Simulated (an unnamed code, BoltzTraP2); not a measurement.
# Carriers in BeTe2Pb (invented, CuAu-ordered zincblende type), part 2 of 3

Aim: where do the bands of BeTe2Pb (invented, CuAu-ordered zincblende type) have their extrema, how heavy are electrons and holes, and what Seebeck coefficient follows?

unnamed code; DFT PBEsol, scalar-relativistic, plane waves, PAW.

So far, gap on the ground-state mesh (eV): step 3 (rough relaxation) 0.0593.

**4. Relaxing the structure**

Gaps and masses hang on the geometry, which is therefore relaxed at this level first.

File input.yaml:

```yaml
crystal:
  lattice:
    - [4.2364521926, 0.0, 0.0]
    - [0.0, 4.2364521926, 0.0]
    - [0.0, 0.0, 7.0670155037]
  atoms:
    - { symbol: Be, position: [0.0, 0.0, 0.0] }
    - { symbol: Pb, position: [0.5, 0.5, 0.5] }
    - { symbol: Te, position: [0.0, 0.5, 0.1804929666] }
    - { symbol: Te, position: [0.5, 0.0, 0.8195070334] }
kpoints:
  mp_grid: { grid: [8, 8, 6] }
hamiltonian:
  xc: pbesol
scf:
  occupations: { method: gaussian, width: 0.01 }
output:
  forces: true
  stress: true
  eigenvalues: true
  write_density: true
  write_potential: true
  elf: true
  volumetric_format: npy
relax:
  adjacent_minimum: "off"
  f_tol: 0.005
  max_steps: 80
  cell: { stress_tol: 0.05 }
```

Started as:

```bash
$ dft run input.yaml --threads 2 --pin off --max-ram 5120MiB --backend cpu --events-out ev --progress --plain --runs-dir out
```

Numbers of over 12 decimals in the logs are rounded to 6 here.

What it wrote:

```text
[...]
Crystal: 4 atoms, lattice volume = 126.835 Å³
Basis set: ecut = 420 eV, 2479 PW (Γ), exchange–correlation on 60×60×96 points (8 copies of the dense FFT grid, shifted against one another)
Bands: 29, of which v1, the nominal top of the filled ones, is band 24 counted from 1 (23 counted from 0)
Symmetry: 8 space group operations
[...]
k-points: 60 of 384 (time reversal used)
[...]
SCF iter   1: F=—  HF=-25648.706184 eV  |F-HF|=—  |Δ(HF+E_count)|=         —  Δρ=3.21e-3  dr2=1.87e-2  ethr=1.77e-3  ⟨swp⟩=9.0  Hψ=8701  notcnv=0
[...]
SCF iter   7: F=-25648.701650 eV  HF=-25648.701650 eV  |F-HF|=3.17e-8  |Δ(HF+E_count)|=   2.69e-7  Δρ=4.33e-6  dr2=3.72e-8  ethr=2.08e-10  ⟨swp⟩=12.9  Hψ=13164  notcnv=0
SCF 1 converged in 7 iterations: F = -25648.701650 eV  dr2 = 3.72e-8
[...]
relax step   1: F+E_penalty+E_count = -25648.70165000 eV  Δ(F+E_penalty+E_count) = +0.000e0 eV  max|allowed force component| = 5.183e-4 eV/Å  Δτ_max = 0.0000 Å  P = +0.168 GPa  Ω = 126.835 Å³  (7 SCF iters, dr2 threshold 1.00e-7 eV, accepted)
Crystal: 4 atoms, lattice volume = 127.439 Å³
Basis set: ecut = 420 eV, 2467 PW (Γ), exchange–correlation on 60×60×96 points (8 copies of the dense FFT grid, shifted against one another)
[...]
SCF iter   5: F=-25648.702683 eV  HF=-25648.702683 eV  |F-HF|=5.34e-8  |Δ(HF+E_count)|=   3.34e-7  Δρ=5.01e-6  dr2=4.98e-8  ethr=8.33e-10  ⟨swp⟩=10.7  Hψ=12899  notcnv=0
SCF 2 converged in 5 iterations: F = -25648.702683 eV  dr2 = 4.98e-8
relax step   2: F+E_penalty+E_count = -25648.70268343 eV  Δ(F+E_penalty+E_count) = -1.033e-3 eV  max|allowed force component| = 2.427e-2 eV/Å  Δτ_max = 0.0059 Å  P = -0.112 GPa  Ω = 127.439 Å³  energy of the carried Pulay correction = -7.553e-5 eV  (5 SCF iters, dr2 threshold 4.00e-7 eV, accepted)
Crystal: 4 atoms, lattice volume = 127.153 Å³
[...]
SCF iter   5: F=-25648.702943 eV  HF=-25648.702943 eV  |F-HF|=4.04e-9  |Δ(HF+E_count)|=   1.15e-8  Δρ=2.03e-6  dr2=7.52e-9  ethr=8.59e-11  ⟨swp⟩=10.0  Hψ=12234  notcnv=0
SCF 3 converged in 5 iterations: F = -25648.702943 eV  dr2 = 7.52e-9
[...]
relax step   3: F+E_penalty+E_count = -25648.70294289 eV  Δ(F+E_penalty+E_count) = -2.595e-4 eV  max|allowed force component| = 1.448e-3 eV/Å  Δτ_max = 0.0030 Å  P = -0.038 GPa  Ω = 127.153 Å³  energy of the carried Pulay correction = -3.985e-5 eV  (5 SCF iters, dr2 threshold 4.12e-8 eV, accepted)
[...]
SCF iter   1: F=—  HF=-25648.702873 eV  |F-HF|=—  |Δ(HF+E_count)|=         —  Δρ=8.88e-5  dr2=2.50e-7  ethr=1.33e-6  ⟨swp⟩=3.2  Hψ=12936  notcnv=0
eigensolver tolerance schedule: the retry pair's looser diagonalisation over-reported the residual by 2551.71 of it (diagonalisation noise at an unbounded share of the residual, at the tolerance the schedule requests for it); recorded, not acted on — ethr = c·dr2/N_el stays at c = 1.0e-1
[...]
SCF iter   2: F=—  HF=-25648.702955 eV  |F-HF|=—  |Δ(HF+E_count)|=   8.17e-5  Δρ=4.47e-5  dr2=5.99e-8  ethr=5.21e-10  ⟨swp⟩=3.0  Hψ=3832  notcnv=0
[...]
SCF iter   6: F=-25648.702987 eV  HF=-25648.702987 eV  |F-HF|=1.09e-11  |Δ(HF+E_count)|=  2.18e-11  Δρ=6.54e-8  dr2=5.51e-12  ethr=1.00e-12  ⟨swp⟩=6.2  Hψ=7573  notcnv=0
SCF 4 converged in 6 iterations: F = -25648.702987 eV  dr2 = 5.51e-12
relax step   4: F+E_penalty+E_count = -25648.70298695 eV  Δ(F+E_penalty+E_count) = -4.406e-5 eV  max|allowed force component| = 1.443e-3 eV/Å  Δτ_max = 0.0000 Å  P = -0.038 GPa  Ω = 127.153 Å³  stress off target by 4.61e-2 GPa  SCF on the basis re-selected at this cell (its energy is not comparable with the rows above)  (6 SCF iters)
[...]
SCF converged after 6 iterations
Free energy (F): -25648.702987 eV
[...]
Internal energy: -25648.702987 eV  (E = F + TS)
E sigma→0 (E₀):  -25648.702987 eV
Fermi energy:    7.172430 eV
[...]
--- Forces (eV/Å), atoms counted from 1 ---
  atom   1  Be     0.00000000    -0.00000000     0.00000000
  atom   2  Pb    -0.00000000    -0.00000000    -0.00000000
  atom   3  Te     0.00000000     0.00000000     0.00144331
  atom   4  Te     0.00000000     0.00000000    -0.00144331
  max |Σ_I F_I| component: 1.47e-16 eV/Å
--- Stress (GPa, compression-positive) ---
       -0.046115       0.000000       0.000000
        0.000000      -0.046115       0.000000
        0.000000       0.000000      -0.021499
  P = ⅓ Tr σ = -0.0379 GPa (-0.379 kbar)
--- Band table (eV; the first three rows and the last of 60) ---
  k-point 0: bands = [... 20 lower, 4.9234, 4.9730, 6.4230, 6.4230, 8.8048, 9.0452, 9.0452, 9.1072, ... 1 higher]
  k-point 1: bands = [... 20 lower, 4.2615, 5.8779, 6.2629, 6.2629, 8.8581, 9.1715, 9.3002, 9.3002, ... 1 higher]
  k-point 2: bands = [... 20 lower, 4.3599, 5.9707, 5.9707, 6.6673, 8.9393, 9.1327, 9.3744, 9.8387, ... 1 higher]
  k-point 59: bands = [... 20 lower, 3.5869, 3.5869, 3.7397, 6.8144, 8.3981, 8.3981, 9.4885, 10.6600, ... 1 higher]
--- Relaxed structure (3 steps of the walk, 3 accepted, 1 SCFs on fresh bases) ---
[...]
cell:  # Å, volume = 127.1531 Å³
    - [4.225003, 0, -1.8875953559972032e-18]
    - [0, 4.225003, 0]
    - [-3.14878229213712e-18, 0, 7.123165]
  atoms:
    - { symbol: Be, position: [0, 0, 0] }
    - { symbol: Pb, position: [0.5, 0.5, 0.500000] }
    - { symbol: Te, position: [0, 0.5, 0.180899] }
    - { symbol: Te, position: [0.5, 0, 0.819101] }
```

The job ended after 13 s (2 threads of AMD EPYC 9R45, shared host; peak memory 0.57 GiB; 25 s of CPU time).

Step by step:

```tsv
step	energy less that of the first step (eV)	largest force component (eV/Å)	pressure (GPa)	volume (Å³)
1	0.0000	0.0005	0.17	126.84
2	-0.0010	0.0243	-0.11	127.44
3	-0.0013	0.0014	-0.04	127.15
4*	-0.0013	0.0014	-0.04	127.15
```

Relaxation steps marked * repeat the geometry before them on a plane-wave basis chosen anew for their cell, so energy and pressure can jump there.

Forces are held to the 8 operations that the run works with; a distortion that breaks them can't arise in this run.

```tsv
conventional cell, symmetrised	before	after	change
a (Å)	4.236	4.225	-0.3 %
b (Å)	4.236	4.225	-0.3 %
c (Å)	7.067	7.123	+0.8 %
volume (Å³/atom)	31.71	31.79	+0.3 %
```

Final coordinates:

```xyz
4
Lattice="4.2250 0.0000 0.0000 0.0000 4.2250 0.0000 0.0000 0.0000 7.1232" Properties=species:S:1:pos:R:3 pbc="T T T"
Be    0.0000    0.0000    0.0000
Pb    2.1125    2.1125    3.5616
Te    0.0000    2.1125    1.2886
Te    2.1125    0.0000    5.8346
```

Numbers from this step:

| Property | Result |
| --- | --- |
| free energy | -25648.7030 eV |
| pressure | -0.03791 GPa |
| energy per atom | -6412.1757 eV |
| volume per atom | 31.79 Å³ |
| gap on the ground-state mesh | 0.08044 eV |
| direct gap on the ground-state mesh | 1.250 eV |

ELF in the ac plane at fractional y = 0.500, with atoms of Pb and Te within 0.2 Å of it. It is the smooth field of the valence electrons, not physical close to the nuclei.

Values, 23 rows by 14 columns, each cell a mean:
```
0.45 0.41 0.29 0.15 0.07 0.04 0.03 0.03 0.03 0.04 0.09 0.20 0.34 0.43
0.21 0.17 0.10 0.06 0.04 0.04 0.04 0.04 0.04 0.03 0.04 0.07 0.13 0.19
0.05 0.04 0.03 0.03 0.04 0.05 0.06 0.06 0.06 0.04 0.03 0.03 0.04 0.05
0.02 0.02 0.02 0.03 0.05 0.07 0.08 0.09 0.08 0.06 0.04 0.03 0.02 0.02
0.01 0.01 0.02 0.04 0.06 0.08 0.10 0.10 0.09 0.07 0.05 0.03 0.02 0.01
0.01 0.01 0.02 0.04 0.07 0.10 0.12 0.12 0.11 0.09 0.06 0.04 0.02 0.01
0.01 0.02 0.04 0.07 0.12 0.17 0.19 0.20 0.18 0.15 0.10 0.06 0.03 0.01
0.01 0.03 0.10 0.19 0.28 0.32 0.34 0.34 0.34 0.31 0.25 0.16 0.07 0.02
0.02 0.06 0.19 0.33 0.39 0.43 0.41 0.40 0.42 0.42 0.38 0.29 0.13 0.04
0.04 0.10 0.28 0.40 0.45 0.38 0.22 0.16 0.26 0.43 0.44 0.37 0.21 0.07
0.07 0.13 0.30 0.40 0.44 0.23 0.04 0.02 0.08 0.34 0.44 0.37 0.23 0.10
0.13 0.17 0.28 0.37 0.41 0.19 0.02 0.00 0.05 0.30 0.41 0.34 0.23 0.15
0.28 0.26 0.28 0.32 0.38 0.30 0.14 0.09 0.18 0.36 0.36 0.31 0.27 0.27
0.51 0.46 0.37 0.32 0.33 0.38 0.36 0.34 0.37 0.37 0.32 0.33 0.41 0.49
0.62 0.62 0.58 0.44 0.32 0.31 0.36 0.38 0.35 0.30 0.35 0.50 0.61 0.62
0.51 0.55 0.62 0.60 0.43 0.27 0.25 0.25 0.25 0.31 0.50 0.63 0.59 0.53
0.26 0.35 0.52 0.63 0.62 0.35 0.18 0.14 0.22 0.46 0.65 0.60 0.45 0.31
0.04 0.12 0.39 0.58 0.68 0.47 0.19 0.12 0.27 0.59 0.66 0.53 0.28 0.08
0.03 0.04 0.32 0.55 0.68 0.53 0.21 0.11 0.30 0.64 0.64 0.49 0.18 0.02
0.03 0.11 0.38 0.55 0.66 0.48 0.18 0.09 0.26 0.60 0.63 0.51 0.27 0.07
0.24 0.34 0.48 0.58 0.61 0.37 0.12 0.06 0.18 0.49 0.62 0.55 0.43 0.30
0.48 0.50 0.55 0.57 0.44 0.19 0.06 0.03 0.09 0.29 0.51 0.58 0.53 0.49
0.56 0.56 0.54 0.42 0.22 0.08 0.03 0.02 0.04 0.12 0.29 0.48 0.56 0.56
```
Columns run along a (4.2 Å), rows up along c (7.1 Å). Atoms in or near the plane, at fractional coordinates: Pb at (0.50, 0.50), Te at (0.00, 0.18).

Valence density in the ac plane at fractional y = 0.500, with atoms of Pb and Te within 0.2 Å of it. It is the smooth field of the valence electrons, not physical close to the nuclei.

Ten steps, logarithmic in the rise over the least value, from '_' (0 e/Å³) to '@' (16 e/Å³), each cell a mean:
```
....______________________..
____________________________
____________________________
____________________________
____________________________
____________________________
__________........__________
________..::::::::....______
______..::--======--..______
______::--++**##**==--..____
____..::==**%%%%##++--..____
____..::==**%%%%##**--::..__
____..::--**######++--....__
......::::==++++++--::......
::::::::::::------::::::::::
----::::............::::----
**++==::::....__....::--==**
@@%%++--::..______..::--**%%
@@@@**--::..______..::==##@@
@@%%++--::..______..::--**%%
****--::..________....--==**
----::....__________..::::--
::::....______________....::
```
Columns run along a (4.2 Å), rows up along c (7.1 Å). Atoms in or near the plane, at fractional coordinates: Pb at (0.50, 0.50), Te at (0.00, 0.18).

Electrostatic potential energy in the ac plane at fractional y = 0.500, with atoms of Pb and Te within 0.2 Å of it. With pseudopotentials it is smooth inside the atoms' cores, unlike the true potential.

Values in eV, 23 rows by 14 columns, each cell a mean:
```
  9   9  10  10  11  11  11  11  11  11  11  10   9   9
 10  10  11  11  11  11  11  11  11  11  11  11  11  10
 11  11  11  11  11  11  11  11  11  11  11  11  11  11
 11  11  11  11  11  11  11  11  11  11  11  11  11  11
 11  11  11  11  11  11  11  11  11  11  11  11  11  11
 11  11  11  10  10  10   9   9  10  10  10  11  11  11
 11  10  10  10   9   8   7   7   7   8   9  10  10  10
 10  10   9   8   6   2  -1  -3   0   4   7   8   9  10
 10   9   8   6   1 -12 -23 -26 -20  -7   3   7   9  10
  9   9   7   2 -13 -31 -33 -32 -33 -26  -6   5   8   9
  9   9   6  -1 -23 -33 -25 -20 -28 -33 -14   3   7   9
  9   9   6  -2 -25 -32 -22 -17 -26 -34 -16   3   7   9
  9   9   7   1 -17 -33 -31 -28 -32 -30  -9   4   8   9
  8   8   7   5  -4 -22 -31 -33 -29 -15   0   6   8   8
  2   4   6   6   4   0  -7  -9  -5   2   5   6   5   3
-10  -8  -1   5   7   6   5   5   5   6   6   4  -4  -9
  5  -3 -11  -1   6   8   9   9   9   8   4  -6 -10   1
 20  16  -6  -7   5   9  10  10  10   8   1 -11   4  19
 20  20   1  -9   4   9  11  11  10   8   0 -11  12  20
 20  17  -5  -7   5   9  11  11  11   8   1 -11   4  19
  6  -3 -11  -1   7  10  11  11  11   9   5  -6 -10   2
-10  -8  -1   6   9  11  11  11  11  10   8   4  -5 -10
  2   4   7   9  10  11  11  11  11  11  10   8   5   3
```
Columns run along a (4.2 Å; values clipped at the 3rd and 97th percentile), rows up along c (7.1 Å). Atoms in or near the plane, at fractional coordinates: Pb at (0.50, 0.50), Te at (0.00, 0.18).

**5. Tighter thresholds**

The runs that follow take small differences, which need a base closer to rest than an ordinary relaxation gives.

File input.yaml:

```yaml
crystal:
  lattice:
    - [4.2250029265, 0.0, 0.0]
    - [0.0, 4.2250029265, 0.0]
    - [0.0, 0.0, 7.1231652423]
  atoms:
    - { symbol: Be, position: [0.0, 0.0, 0.0] }
    - { symbol: Pb, position: [0.5, 0.5, 0.5] }
    - { symbol: Te, position: [0.0, 0.5, 0.1808992933] }
    - { symbol: Te, position: [0.5, 0.0, 0.8191007067] }
kpoints:
  mp_grid: { grid: [8, 8, 6] }
hamiltonian:
  xc: pbesol
scf:
  occupations: { method: gaussian, width: 0.01 }
output:
  forces: true
  stress: true
  eigenvalues: true
relax:
  adjacent_minimum: "off"
  f_tol: 0.001
  max_steps: 60
  cell: { stress_tol: 0.01 }
```

What it wrote:

```text
[...]
Crystal: 4 atoms, lattice volume = 127.153 Å³
Basis set: ecut = 420 eV, 2467 PW (Γ), exchange–correlation on 60×60×96 points (8 copies of the dense FFT grid, shifted against one another)
Bands: 29, of which v1, the nominal top of the filled ones, is band 24 counted from 1 (23 counted from 0)
Symmetry: 8 space group operations
[...]
k-points: 60 of 384 (time reversal used)
[...]
--- Relaxed structure (3 steps of the walk, 3 accepted, 1 SCFs on fresh bases) ---
[...]
cell:  # Å, volume = 126.9949 Å³
    - [4.221559, 0, -3.32032512484166e-19]
    - [0, 4.221559, 0]
    - [-5.597919086413562e-19, 0, 7.125914]
  atoms:
    - { symbol: Be, position: [0, 0, 0] }
    - { symbol: Pb, position: [0.5, 0.5, 0.500000] }
    - { symbol: Te, position: [0, 0.5, 0.180950] }
    - { symbol: Te, position: [0.5, 0, 0.819050] }
[key lines of the parts left out:]
SCF converged after 7 iterations
Free energy (F): -25648.703015 eV
Fermi energy:    7.184740 eV
P = ⅓ Tr σ = 0.0018 GPa (0.018 kbar)
```

The job ended after 12 s (2 threads; peak memory 0.58 GiB).

Little changed from the start: no atom moved by 0.005 Å and no cell edge by 0.1 %.

This step gave:

- pressure: 0.001838 GPa
- energy per atom: -6412.1758 eV
- volume per atom: 31.75 Å³
- gap on the ground-state mesh: 0.07759 eV
- direct gap on the ground-state mesh: 1.240 eV

For the gap on the ground-state mesh, step 4 gave 0.0804 eV; this run, with other force threshold, gives 0.0776 eV.

**6. Bands over the whole zone**

Transport needs the bands over the whole zone. They are solved at fixed density on 14×14×8 points, with empty bands.

File input.yaml:

```yaml
crystal:
  lattice:
    - [4.2215587789, 0.0, 0.0]
    - [0.0, 4.2215587789, 0.0]
    - [0.0, 0.0, 7.1259138365]
  atoms:
    - { symbol: Be, position: [0.0, 0.0, 0.0] }
    - { symbol: Pb, position: [0.5, 0.5, 0.5] }
    - { symbol: Te, position: [0.0, 0.5, 0.1809495286] }
    - { symbol: Te, position: [0.5, 0.0, 0.8190504714] }
kpoints:
  mp_grid: { grid: [8, 8, 6] }
  band_path:
    path:
      - [[0.0, 0.0, 0.0], [0.0, 0.5, 0.0], [0.5, 0.5, 0.0], [0.0, 0.0, 0.0], [0.0, 0.0, 0.5], [0.0, 0.5, 0.5], [0.5, 0.5, 0.5], [0.0, 0.0, 0.5]]
      - [[0.0, 0.5, 0.0], [0.0, 0.5, 0.5]]
      - [[0.5, 0.5, 0.0], [0.5, 0.5, 0.5]]
    npoints: 8
hamiltonian:
  xc: pbesol
scf:
  occupations: { method: gaussian, width: 0.01 }
  n_extra_bands: 10
output:
  eigenvalues: true
  boltztrap: { nscf_kmesh: [14, 14, 8] }
checkpoint:
  read: start.run
  write: ck
  compress: false
  write_wavefunctions: false
  write_every: 100000
```

What it wrote:

```text
Warning: checkpoint.read: basis.xc_grid differs: saved 2, current 1 (points along each axis for each point of the dense box; where the key is left out runs that use forces, runs that use the stress, dielectric runs by a finite field, finite-displacement phonons, runs of phonons.displacement_patterns under a GGA or a meta-GGA, phonons by method: dfpt, dielectric runs by the response, runs on support functions, runs on [...]
[...]
Crystal: 4 atoms, lattice volume = 126.995 Å³
Basis set: ecut = 420 eV, 2451 PW (Γ)
Bands: 34, of which v1, the nominal top of the filled ones, is band 24 counted from 1 (23 counted from 0)
Symmetry: 8 space group operations
[...]
k-points: 60 of 384 (time reversal used)
[...]
SCF iter   3: F=-25648.703070 eV  HF=-25648.703070 eV  |F-HF|=4.00e-10  |Δ(HF+E_count)|=  5.60e-10  Δρ=8.67e-7  dr2=6.26e-10  ethr=3.37e-12  ⟨swp⟩=1.0  Hψ=5760  notcnv=0
SCF 1 converged in 3 iterations: F = -25648.703070 eV  dr2 = 6.26e-10
[...]
NSCF: frozen V_eff on 75 k-points
[...]
SCF converged after 3 iterations
Free energy (F): -25648.703070 eV
[...]
Internal energy: -25648.703070 eV  (E = F + TS)
E sigma→0 (E₀):  -25648.703070 eV
Fermi energy:    7.184758 eV
[...]
--- Band table (eV; the first three rows and the last of 60) ---
  k-point 0: bands = [... 20 lower, 4.9345, 4.9867, 6.4405, 6.4405, 8.8206, 9.0617, 9.0617, 9.1288, ... 6 higher]
  k-point 1: bands = [... 20 lower, 4.2784, 5.8929, 6.2803, 6.2803, 8.8738, 9.1930, 9.3171, 9.3171, ... 6 higher]
  k-point 2: bands = [... 20 lower, 4.3767, 5.9879, 5.9879, 6.6846, 8.9561, 9.1506, 9.3958, 9.8564, ... 6 higher]
  k-point 59: bands = [... 20 lower, 3.5978, 3.5978, 3.7487, 6.8247, 8.4075, 8.4075, 9.4994, 10.6701, ... 6 higher]
```

Wall time 12 s (2 threads); peak memory 0.69 GiB; 24 s of CPU time.

This step gave:

* free energy: -25648.7031 eV
* gap on the ground-state mesh: 0.07761 eV

Electronic bands along the path, in eV, zero at the Fermi level of the run; v1 is the highest filled band, c1 the lowest empty one:

```tsv
point	v4	v3	v2	v1	c1	c2	c3	c4
Γ	-2.25	-2.20	-0.74	-0.74	1.64	1.88	1.88	1.94
halfway	-2.65	-2.50	-0.87	-0.41	0.90	2.06	2.27	3.28
X	-3.47	-2.21	-1.16	-0.04	1.59	2.26	2.29	2.94
halfway	-3.46	-3.10	-2.49	-1.07	0.69	1.24	3.48	3.74
M	-3.35	-3.31	-3.11	-2.38	0.04	0.04	2.26	4.78
halfway	-3.67	-2.53	-2.09	-0.72	0.66	2.02	3.28	4.36
Γ	-2.25	-2.20	-0.74	-0.74	1.64	1.88	1.88	1.94
halfway	-2.86	-1.05	-1.05	-0.87	1.74	2.06	2.21	2.39
Z	-2.75	-1.34	-1.34	-0.14	1.63	1.95	2.31	2.99
halfway	-2.54	-2.51	-1.21	-0.73	1.27	2.08	2.82	2.85
R	-2.54	-2.35	-2.20	-1.11	0.13	2.50	2.63	3.45
halfway	-3.57	-2.88	-2.53	-0.88	0.62	1.27	3.20	3.68
A	-3.59	-3.59	-3.44	-0.36	1.22	1.22	2.31	3.48
halfway	-3.55	-2.72	-1.80	-0.86	0.93	1.86	3.49	3.92
Z	-2.75	-1.34	-1.34	-0.14	1.63	1.95	2.31	2.99
jump to X	-3.47	-2.21	-1.16	-0.04	1.59	2.26	2.29	2.94
halfway	-2.93	-2.20	-1.14	-1.06	0.84	2.43	2.78	2.95
R	-2.54	-2.35	-2.20	-1.11	0.13	2.50	2.63	3.45
jump to M	-3.35	-3.31	-3.11	-2.38	0.04	0.04	2.26	4.78
halfway	-3.48	-3.48	-3.37	-1.33	0.53	0.53	2.70	3.51
A	-3.59	-3.59	-3.44	-0.36	1.22	1.22	2.31	3.48
```

The path shows an indirect gap of 0.08 eV (valence top at X, conduction bottom at M). The least direct gap is 1.24 eV.

**7. Search between mesh points**

An extremum need not lie on a mesh point. Small steps around each candidate give slope and curvature, and a Newton step moves towards the true extremum.

input.yaml, the sections that differ from step 6:

```yaml
kpoints:
  mp_grid: { grid: [8, 8, 6] }
output:
  eigenvalues: true
  eigenstates:
    kpoints:
      - [0.0, 0.214285714, 0.0]
      - [0.035714286, 0.214285714, 0.0]
      - [0.0, 0.25, 0.0]
      - [0.0, 0.214285714, 0.06028506]
      - [0.025253814, 0.239539528, 0.0]
      - [0.025253814, 0.189031901, 0.0]
      - [0.025253814, 0.214285714, 0.042627974]
      - [0.025253814, 0.214285714, -0.042627974]
      [... 30 more points cut here ...]
# crystal, hamiltonian, scf, checkpoint: as in step 6
```

What it wrote:

```text
[...]
Crystal: 4 atoms, lattice volume = 126.995 Å³
Basis set: ecut = 420 eV, 2451 PW (Γ)
Bands: 34, of which v1, the nominal top of the filled ones, is band 24 counted from 1 (23 counted from 0)
Symmetry: 8 space group operations
[...]
k-points: 60 of 384 (time reversal used)
[...]
SCF iter   3: F=-25648.703070 eV  HF=-25648.703070 eV  |F-HF|=4.00e-10  |Δ(HF+E_count)|=  5.60e-10  Δρ=8.67e-7  dr2=6.26e-10  ethr=3.37e-12  ⟨swp⟩=1.0  Hψ=5760  notcnv=0
SCF 1 converged in 3 iterations: F = -25648.703070 eV  dr2 = 6.26e-10
[...]
SCF converged after 3 iterations
Free energy (F): -25648.703070 eV
[...]
Internal energy: -25648.703070 eV  (E = F + TS)
E sigma→0 (E₀):  -25648.703070 eV
Fermi energy:    7.184758 eV
[...]
--- Band table (eV; the first three rows and the last of 60) ---
  k-point 0: bands = [... 20 lower, 4.9345, 4.9867, 6.4405, 6.4405, 8.8206, 9.0617, 9.0617, 9.1288, ... 6 higher]
  k-point 1: bands = [... 20 lower, 4.2784, 5.8929, 6.2803, 6.2803, 8.8738, 9.1930, 9.3171, 9.3171, ... 6 higher]
  k-point 2: bands = [... 20 lower, 4.3767, 5.9879, 5.9879, 6.6846, 8.9561, 9.1506, 9.3958, 9.8564, ... 6 higher]
  k-point 59: bands = [... 20 lower, 3.5978, 3.5978, 3.7487, 6.8247, 8.4075, 8.4075, 9.4994, 10.6701, ... 6 higher]
```

Wall time 4.6 s (2 threads); peak memory 0.54 GiB.

(Part 2 of 3 ends here.)

[Launcher and loader lines and one remark on files are left out of these logs.]

[Logs are printed without paths, hosts, clocks, repeated set-up lines and the standing remarks that a program may print on its own settings, such as how far it seeks lower states.]

[Hosts, paths, dates, database ids (printed as entryN), source tags and the programs' standing remarks are cut or masked in the printed files.]
